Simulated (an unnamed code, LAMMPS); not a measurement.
# Site preference of B in place of Si in glassy 67SiO2-8Al2O3-4FeO-8MgO-4CaO-4Na2O-4TiO2 (mol %) (72 atoms), part 2 of 3

At which site of glassy 67SiO2-8Al2O3-4FeO-8MgO-4CaO-4Na2O-4TiO2 (mol %) (72 atoms) does B in place of Si cost least, and what about the site decides it?

unnamed code; Kohn-Sham DFT, PBE, PAW (set soft_2), plane waves.

The cell: 16 Si, 4 Al, 1 Fe, 2 Mg, 1 Ca, 2 Na, 1 Ti and 45 O. The quench rate of 20 K/ps is orders of magnitude faster than experiment. The starting topology of bonds comes from the classical model. Without a Hubbard term or exact exchange, open shells on Fe are likely too delocalised. Sampling is at Γ alone, for a cell whose shortest periodic width is 10 Å.

So far. Step 2 (Single point at the start): The r.m.s. force at the start is 1.1 eV/Å. Step 3 (Relaxation): The relaxation converged after 13 steps, 5.53 eV below its start, with a largest force component of 0.037 eV/Å.

### Step 4. Single point at the relaxed geometry

The electronic structure is read at the final geometry, in a run of its own.

input.yaml reads:

```yaml
crystal:
  lattice:
    - [9.77345, 0.0, 0.0]
    - [0.0, 9.77345, 0.0]
    - [0.0, 0.0, 9.77345]
  atoms:
    - { symbol: Si, position: [0.12151, 0.33977, 0.25459] }
    - { symbol: Si, position: [0.81544, 0.59908, 0.53972] }
    - { symbol: Si, position: [0.49372, 0.9688, 0.68405] }
    - { symbol: Si, position: [0.80073, 0.00458, 0.39894] }
    - { symbol: Si, position: [0.01042, 0.64099, 0.28393] }
    - { symbol: Si, position: [0.59145, 0.50879, 0.14887] }
    [... 60 atom lines left out ...]
    - { symbol: O, position: [0.18684, 0.00159, 0.19131] }
    - { symbol: O, position: [0.75586, 0.71935, 0.6388] }
    - { symbol: O, position: [0.53916, 0.61938, 0.77566] }
    - { symbol: O, position: [0.40646, 0.84663, 0.24847] }
    - { symbol: O, position: [0.26896, 0.8072, 0.0229] }
    - { symbol: O, position: [0.81333, 0.14897, 0.06801] }
magnetization:
  spin_polarized: true
kpoints:
  mp_grid: { grid: [1, 1, 1] }
hamiltonian:
  xc: pbe
scf:
  occupations: { method: gaussian, width: 0.025 }
  lower_state_search: "off"
output:
  forces: true
  stress: true
  populations: true
  dos:
    method: { smearing: { sigma: 0.1 } }
    de: 0.1
    projected: { site_lists: { Al: [Al], Ca: [Ca], Fe: [Fe], Mg: [Mg], Na: [Na] } }
  eigenvalues: true
  write_density: true
  write_potential: true
  volumetric_format: npy
  elf: true
```

Launch:

```console
dft run input.yaml --threads 4 --pin off --max-ram 8192MiB --backend cpu --events-out ev --progress --plain --runs-dir out
```

Numbers of over 12 decimals in the logs are rounded to 6 here.

Log:

```text
[...]
Crystal: 72 atoms, lattice volume = 933.563 Å³
Basis set: ecut = 420 eV, 18277 PW (Γ), exchange–correlation on 144×144×144 points (8 copies of the dense FFT grid, shifted against one another)
Bands: 285, of which v1, the nominal top of the filled ones, is band 211 counted from 1 (210 counted from 0)
Symmetry: 1 space group operations
[...]
k-points: 1
[...]
Starting moments: Σ|m| = 4 μB on 1 of 72 sites
[...]
SCF iter   1: F=—  HF=-53620.186432 eV  |F-HF|=—  |Δ(HF+E_count)|=         —  Δρ=1.28e-1 (↑5.62e-2 ↓1.28e-1)  dr2=4.05e2  dr2_m=1.93e1  M=0.003 μB ∫|m|=0.256 μB  β_m=0.30  ethr=3.10e-3  ⟨swp⟩=8.0  Hψ=2897  notcnv=0  defer=80
[...]
SCF iter  40: F=-53554.055983 eV  HF=-53554.055983 eV  |F-HF|=2.29e-8  |Δ(HF+E_count)|=   3.00e-8  Δρ=3.46e-6 (↑9.81e-7 ↓3.46e-6)  dr2=6.86e-8  dr2_m=2.39e-8  M=4.000 μB ∫|m|=4.116 μB  ethr=2.37e-11  ⟨swp⟩=19.0  Hψ=5172  notcnv=0
SCF 1 converged in 40 iterations: F = -53554.055983 eV  dr2 = 6.86e-8
[...]
SCF converged after 40 iterations
Magnetization: 4.0000 μB (213.0000 up, 209.0000 down)
Absolute magnetization: 4.1159 μB (∫|ρ↑−ρ↓|, with the PAW one-centre terms)
[...]
Per-site moments (μB) at R_I (Å): [(8.032310090961963e-5, 0.665874), (-6.187832393801306e-6, 0.665763), (0.0014693, 0.666525), (4.1167030222001016e-5, 0.671757), (6.2435324346570165e-6, 0.667918), [...]
Free energy (F): -53554.055983 eV
[...]
Internal energy: -53554.055983 eV  (E = F + TS)
E sigma→0 (E₀):  -53554.055983 eV
Fermi energy:    6.178689 eV
[...]
--- Forces (eV/Å), atoms counted from 1 ---
  atom   1  Si    -0.00023682     0.01505931     0.00468651
  atom   2  Si    -0.01147913     0.02612441    -0.02424493
  atom   3  Si    -0.01098870    -0.00698193     0.00996120
  atom   4  Si    -0.00536667    -0.00653393    -0.01047896
  atom   5  Si    -0.00991046     0.01390343     0.00599668
  atom   6  Si     0.00142833    -0.00901734    -0.01428637
  atom   7  Si    -0.00879555     0.02019038     0.01506301
  atom   8  Si    -0.00256543     0.03176286    -0.00515041
  atom   9  Si    -0.03216685     0.00790626     0.00316437
  atom  10  Si     0.02065694     0.00295251     0.00100566
  atom  11  Si    -0.01522555    -0.02169106    -0.00223740
  atom  12  Si     0.01239839    -0.00326101    -0.01481159
  atom  13  Si     0.00202686    -0.00114906     0.00036201
  atom  14  Si     0.01534545    -0.00795735     0.01710726
[...]
atom  71  O      0.00221429     0.00864655    -0.00044050
  atom  72  O      0.01325168    -0.00205376     0.02201549
  max |Σ_I F_I| component: 1.27e-4 eV/Å
--- Stress (GPa, compression-positive) ---
       -0.156330       0.675887       1.746703
        0.675857       2.304933       0.742398
        1.746699       0.742426       2.392788
  P = ⅓ Tr σ = 1.5138 GPa (15.138 kbar)
--- Band table (eV) ---
[...]
--- Löwdin populations: 72 sites ---
  site symbol       q [e]    m [muB]
     0     Si      2.2615     0.0001
     1     Si      2.2197    -0.0003
     2     Si      2.3370     0.0050
[...]
71      O      6.9285     0.0000
  spilling = 0.010947 (of n_electrons = 422.000000)
```

Run time: 58 s. Hardware: 4 threads of Arm Neoverse V1, shared host; peak memory 1.9 GiB.

Read from the output:

```
free energy                                      : -53554.0560 eV
free energy per atom                             : -743.8063 eV/atom
SCF cycles                                       : 40
pressure                                         : 1.514 GPa
r.m.s. force component                           : 0.01054 eV/Å
longest force                                    : 0.04843 eV/Å
Fermi energy                                     : 6.179 eV
gap (highest filled to lowest empty level) : 0.9276 eV
total moment                                     : 4 μB
absolute moment                                  : 4.116 μB
spilling of the projection                       : 0.01095
```

### Step 5. B on a site of Si, site Si9

The site has 4 bonded neighbours (O4) at 1.66 Å on average, by cutoffs that count no bonds between two metal atoms or like ions. The change is made in the relaxed cell and the atoms are relaxed again, with spin allowed.

input.yaml, the sections that differ from step 4:

```yaml
crystal:
  lattice:
    - [9.77345, 0.0, 0.0]
    - [0.0, 9.77345, 0.0]
    - [0.0, 0.0, 9.77345]
  atoms:
    [... atom lines 1 to 5 left out ...]
    - { symbol: Si, position: [0.59145, 0.50879, 0.14887] }
    - { symbol: Si, position: [0.90281, 0.74045, 0.99411] }
    - { symbol: Si, position: [0.53478, 0.47163, 0.44582] }
    - { symbol: B, position: [0.71273, 0.05592, 0.97394] }
    - { symbol: Si, position: [0.56927, 0.16529, 0.43087] }
    - { symbol: Si, position: [0.90186, 0.05338, 0.70041] }
    - { symbol: Si, position: [0.32253, 0.40078, 0.03757] }
    [... atom lines 13 to 72 left out ...]
output:
  forces: true
  eigenvalues: true
relax:
  f_tol: 0.05
  max_steps: 90
# magnetization, kpoints, hamiltonian, scf: as in step 4
```

Log:

```text
[...]
Crystal: 72 atoms, lattice volume = 933.563 Å³
Basis set: ecut = 420 eV, 18277 PW (Γ), exchange–correlation on 144×144×144 points (8 copies of the dense FFT grid, shifted against one another)
Bands: 285, of which v1, the nominal top of the filled ones, is band 211 counted from 1 (210 counted from 0)
Symmetry: 1 space group operations
[...]
k-points: 1
[...]
Starting moments: Σ|m| = 4 μB on 1 of 72 sites
[...]
SCF iter   1: F=—  HF=-53135.584234 eV  |F-HF|=—  |Δ(HF+E_count)|=         —  Δρ=1.29e-1 (↑5.85e-2 ↓1.29e-1)  dr2=4.21e2  dr2_m=1.93e1  M=0.051 μB ∫|m|=0.297 μB  β_m=0.30  ethr=3.10e-3  ⟨swp⟩=7.5  Hψ=2777  notcnv=0  defer=100
[...]
spin=Collinear: Kerker preconditioning applied to the charge; magnetization (m = ρ↑ − ρ↓) channel mixes plain (no charge-response kernel on spin).
SCF iter   2: F=—  HF=-53094.805912 eV  |F-HF|=—  |Δ(HF+E_count)|=    4.08e1  Δρ=5.79e-2 (↑5.79e-2 ↓5.26e-2)  dr2=1.27e2  dr2_m=4.85e-1  M=3.888 μB ∫|m|=4.267 μB  β_m=0.30  ethr=3.10e-3  ⟨swp⟩=8.5  Hψ=2196  notcnv=0  defer=136
SCF iter   3: F=—  HF=-53082.792848 eV  |F-HF|=—  |Δ(HF+E_count)|=    1.20e1  Δρ=7.80e-2 (↑2.81e-2 ↓7.80e-2)  dr2=1.76e2  dr2_m=1.05e1  M=1.011 μB ∫|m|=1.172 μB  β_m=0.30  ethr=3.10e-3  ⟨swp⟩=3.5  Hψ=1173  notcnv=0  defer=131
[...]
SCF iter  19: F=—  HF=-53069.173781 eV  |F-HF|=—  |Δ(HF+E_count)|=   2.12e-2  Δρ=2.85e-3 (↑2.85e-3 ↓2.12e-3)  dr2=1.67e-1  dr2_m=2.84e-2  M=5.000 μB ∫|m|=5.066 μB  β_m=0.30  ethr=2.61e-4  ⟨swp⟩=2.0  Hψ=546  notcnv=0  defer=140
[...]
SCF iter  23: F=—  HF=-53069.181517 eV  |F-HF|=—  |Δ(HF+E_count)|=   1.20e-2  Δρ=2.94e-3 (↑2.33e-3 ↓2.94e-3)  dr2=3.25e-1  dr2_m=1.08e-2  M=5.000 μB ∫|m|=5.070 μB  β_m=0.08  ethr=9.43e-6  ⟨swp⟩=2.0  Hψ=825  notcnv=0  defer=140
[...]
SCF iter  35: F=—  HF=-53069.189742 eV  |F-HF|=—  |Δ(HF+E_count)|=   1.26e-6  Δρ=1.26e-4 (↑5.92e-6 ↓1.26e-4)  dr2=2.17e-4  dr2_m=3.34e-5  M=5.000 μB ∫|m|=5.079 μB  β_m=0.30  ethr=4.36e-8  ⟨swp⟩=1.0  Hψ=430  notcnv=0  defer=140
SCF iter  36: F=-53069.189739 eV  HF=-53069.189741 eV  |F-HF|=1.98e-6  |Δ(HF+E_count)|=   1.24e-6  Δρ=1.78e-5 (↑3.48e-6 ↓1.78e-5)  dr2=3.11e-6  dr2_m=6.17e-7  M=5.000 μB ∫|m|=5.079 μB  ethr=1.48e-8  ⟨swp⟩=15.0  Hψ=3309  notcnv=0
SCF 1 converged in 36 iterations: F = -53069.189739 eV  dr2 = 3.11e-6
[...]
relax step   1: F+E_penalty+E_count = -53069.18973870 eV  Δ(F+E_penalty+E_count) = +0.000e0 eV  max|allowed force component| = 2.404e0 eV/Å  Δτ_max = 0.0000 Å  (36 SCF iters, dr2 threshold 6.25e-5 eV, accepted)
[... from here on, the SCF cycles and remarks between the steps are left out ...]
relax step   2: F+E_penalty+E_count = -53070.42344614 eV  Δ(F+E_penalty+E_count) = -1.234e0 eV  max|allowed force component| = 1.512e0 eV/Å  Δτ_max = 0.1160 Å  (17 SCF iters, dr2 threshold 1.00e-4 eV, accepted)
relax step   3: F+E_penalty+E_count = -53070.98780624 eV  Δ(F+E_penalty+E_count) = -5.644e-1 eV  max|allowed force component| = 1.500e0 eV/Å  Δτ_max = 0.1949 Å  (12 SCF iters, dr2 threshold 1.00e-4 eV, accepted)
relax step   4: F+E_penalty+E_count = -53071.16440839 eV  Δ(F+E_penalty+E_count) = -1.766e-1 eV  max|allowed force component| = 4.475e-1 eV/Å  Δτ_max = 0.1051 Å  (12 SCF iters, dr2 threshold 1.00e-4 eV, accepted)
relax step   5: F+E_penalty+E_count = -53071.29394923 eV  Δ(F+E_penalty+E_count) = -1.295e-1 eV  max|allowed force component| = 2.554e-1 eV/Å  Δτ_max = 0.2000 Å  (20 SCF iters, dr2 threshold 1.78e-5 eV, accepted)
relax step   6: F+E_penalty+E_count = -53071.40204912 eV  Δ(F+E_penalty+E_count) = -1.081e-1 eV  max|allowed force component| = 2.832e-1 eV/Å  Δτ_max = 0.1958 Å  (9 SCF iters, dr2 threshold 5.80e-6 eV, accepted)
relax step   7: F+E_penalty+E_count = -53071.46969175 eV  Δ(F+E_penalty+E_count) = -6.764e-2 eV  max|allowed force component| = 3.172e-1 eV/Å  Δτ_max = 0.1927 Å  (8 SCF iters, dr2 threshold 2.61e-5 eV, accepted)
relax step   8: F+E_penalty+E_count = -53071.51291218 eV  Δ(F+E_penalty+E_count) = -4.322e-2 eV  max|allowed force component| = 1.382e-1 eV/Å  Δτ_max = 0.1960 Å  (7 SCF iters, dr2 threshold 1.00e-4 eV, accepted)
relax step   9: F+E_penalty+E_count = -53071.53198851 eV  Δ(F+E_penalty+E_count) = -1.908e-2 eV  max|allowed force component| = 1.160e-1 eV/Å  Δτ_max = 0.0683 Å  (8 SCF iters, dr2 threshold 3.63e-6 eV, accepted)
relax step  10: F+E_penalty+E_count = -53071.52413674 eV  Δ(F+E_penalty+E_count) = +7.852e-3 eV  max|allowed force component| = 3.222e-1 eV/Å  Δτ_max = 0.1407 Å  (9 SCF iters, dr2 threshold 2.56e-6 eV, rejected (line search))
relax step  11: F+E_penalty+E_count = -53071.55162092 eV  Δ(F+E_penalty+E_count) = -1.963e-2 eV  max|allowed force component| = 1.081e-1 eV/Å  Δτ_max = 0.0691 Å  (10 SCF iters, accepted)
relax step  12: F+E_penalty+E_count = -53071.55336530 eV  Δ(F+E_penalty+E_count) = -1.744e-3 eV  max|allowed force component| = 1.131e-1 eV/Å  Δτ_max = 0.0512 Å  (7 SCF iters, dr2 threshold 8.23e-6 eV, accepted)
relax step  13: F+E_penalty+E_count = -53071.55613454 eV  Δ(F+E_penalty+E_count) = -2.769e-3 eV  max|allowed force component| = 4.046e-2 eV/Å  Δτ_max = 0.0258 Å  (6 SCF iters, dr2 threshold 1.11e-5 eV, accepted)
relax step  14: F+E_penalty+E_count = -53071.55613564 eV  Δ(F+E_penalty+E_count) = -1.100e-6 eV  max|allowed force component| = 4.049e-2 eV/Å  Δτ_max = 0.0000 Å  (5 SCF iters, accepted)
SCF converged after 5 iterations
Magnetization: 5.0000 μB (213.0000 up, 208.0000 down)
Absolute magnetization: 5.0496 μB (∫|ρ↑−ρ↓|, with the PAW one-centre terms)
[...]
Per-site moments (μB) at R_I (Å): [(6.874294142102286e-5, 0.666535), (3.5077102010420043e-6, 0.669351), (0.00256105, 0.659581), (0.000177041, 0.673585), (1.1065789058110834e-5, 0.672423), [...]
Free energy (F): -53071.556136 eV
[...]
Internal energy: -53071.556136 eV  (E = F + TS)
E sigma→0 (E₀):  -53071.556136 eV
Fermi energy:    4.256021 eV
[...]
Σ components = -53071.556136   (vs F -53071.556136, Δ=0.00e0)
--- Forces (eV/Å), atoms counted from 1 ---
  atom   1  Si     0.02866042     0.00814017     0.01648907
  atom   2  Si     0.00505731     0.00731057     0.00160256
  atom   3  Si     0.01429898    -0.00406426     0.00103458
  atom   4  Si     0.00472120     0.00734062     0.00498488
[...]
atom  72  O     -0.01962089     0.00338653    -0.01008215
  max |Σ_I F_I| component: 7.41e-5 eV/Å
--- Band table (eV) ---
[...]
--- Relaxed structure (14 steps of the walk, 13 accepted, 0 SCFs on fresh bases) ---
  F+E_penalty+E_count = -53071.55613564 eV   max|allowed force component| = 4.049e-2 eV/Å
  atoms:
    - { symbol: Si, position: [0.118927, 0.331694, 0.256720] }
    - { symbol: Si, position: [0.824159, 0.592155, 0.541620] }
    - { symbol: Si, position: [0.492670, 0.983786, 0.688922] }
    - { symbol: Si, position: [0.789776, 0.00675875, 0.403683] }
[...]
- { symbol: O, position: [0.802491, 0.139374, 0.068082] }
```

Elapsed: 4.9 min, on 4 threads; peak memory 1.9 GiB; 19 min of CPU time.

The relaxation converged after 14 steps, 2.37 eV below its start, with a largest force component of 0.040 eV/Å.

Local excerpt of 13 atoms (numbers count through the whole input) about the B atom, after relaxation; x, y, z are measured from there.

```csv
atom,x,y,z,distance (Å),bonds,moment (μB)
B9,0.00,0.00,0.00,0.00,4,0.00
O72,0.96,0.64,0.85,1.43,3,0.00
O51,-0.81,-1.06,0.68,1.49,3,0.00
O57,-1.04,1.06,-0.28,1.51,3,0.00
O48,0.76,-0.35,-1.33,1.57,2,0.02
Al19,1.38,2.36,0.82,2.85,4,0.00
Mg22,2.59,-0.27,1.30,2.92,5,0.00
O42,-1.07,-1.87,-2.10,3.01,2,0.01
Ca24,-2.80,0.19,1.09,3.02,6,0.00
O31,2.41,-1.92,0.53,3.13,2,0.00
Si11,1.74,-0.24,-2.61,3.14,4,0.00
Al20,-1.01,-2.24,1.97,3.15,4,0.00
Ti27,-2.00,2.02,-1.44,3.19,6,0.00
```

The column of bonds counts only the pairs O-Si within 2.08 Å, O-Al within 2.33 Å, O-Mg within 2.68 Å, O-Na within 2.71 Å, O-B within 1.83 Å, O-Ca within 2.83 Å, O-Fe within 2.32 Å, O-Ti within 2.64 Å; other neighbours, such as metal atoms beside each other in a compound, aren't counted, and periodic images can show an atom twice.

The largest move is 1.11 Å, by Na26.

### Step 6. B on a site of Si, site Si5

The site has 4 bonded neighbours (O4) at 1.64 Å on average. 

Input and log are left out; they have the form of those shown for this kind of step.

The job ended after 11 min (4 threads of Arm Neoverse V1, shared host; peak memory 2 GiB; 44 min of CPU time).

The relaxation converged after 34 steps, 1.81 eV below its start, with a largest force component of 0.039 eV/Å.

Local excerpt of 10 atoms (numbers count through the whole input) about the B atom, after relaxation; x, y, z are measured from there.

```csv
atom,x,y,z,distance (Å),bonds,moment (μB)
B5,0.00,0.00,0.00,0.00,4,0.00
O33,0.36,-1.43,0.08,1.47,2,0.00
O64,-0.83,0.32,-1.20,1.49,2,0.00
O62,1.29,0.84,-0.08,1.54,2,0.00
O28,-0.70,0.28,1.35,1.55,2,0.00
Si1,1.05,-2.81,-0.30,3.01,4,0.00
Si2,-1.70,-0.37,2.47,3.02,4,0.00
Si14,2.29,1.79,-0.91,3.05,4,0.00
Si7,-1.09,0.99,-2.67,3.05,4,0.00
O39,-2.60,-2.12,-1.47,3.65,2,0.00
```

The column of bonds counts only the pairs O-Si within 2.16 Å, O-Al within 2.27 Å, O-Mg within 2.68 Å, O-Na within 2.71 Å, O-B within 1.83 Å, O-Ca within 2.83 Å, O-Fe within 2.32 Å, O-Ti within 2.64 Å; other neighbours, such as metal atoms beside each other in a compound, aren't counted, and periodic images can show an atom twice.

The largest move is 1.67 Å, by Na26.

### Step 7. B on a site of Si, site Si16

The site has 4 bonded neighbours (O4) at 1.65 Å on average. 

Input and log are left out; they have the form of those shown for this kind of step.

Wall time 5.1 min (4 threads of Arm Neoverse V1, shared host); peak memory 1.9 GiB.

The relaxation converged after 15 steps, 1.99 eV below its start, with a largest force component of 0.045 eV/Å.

(Continued in part 3 of 3.)

[Logs are printed without paths, hosts, clocks, repeated set-up lines and the standing remarks that a program may print on its own settings, such as how far it seeks lower states.]

[Hosts, paths, dates, database ids (printed as entryN), source tags and the programs' standing remarks are cut or masked in the printed files.]
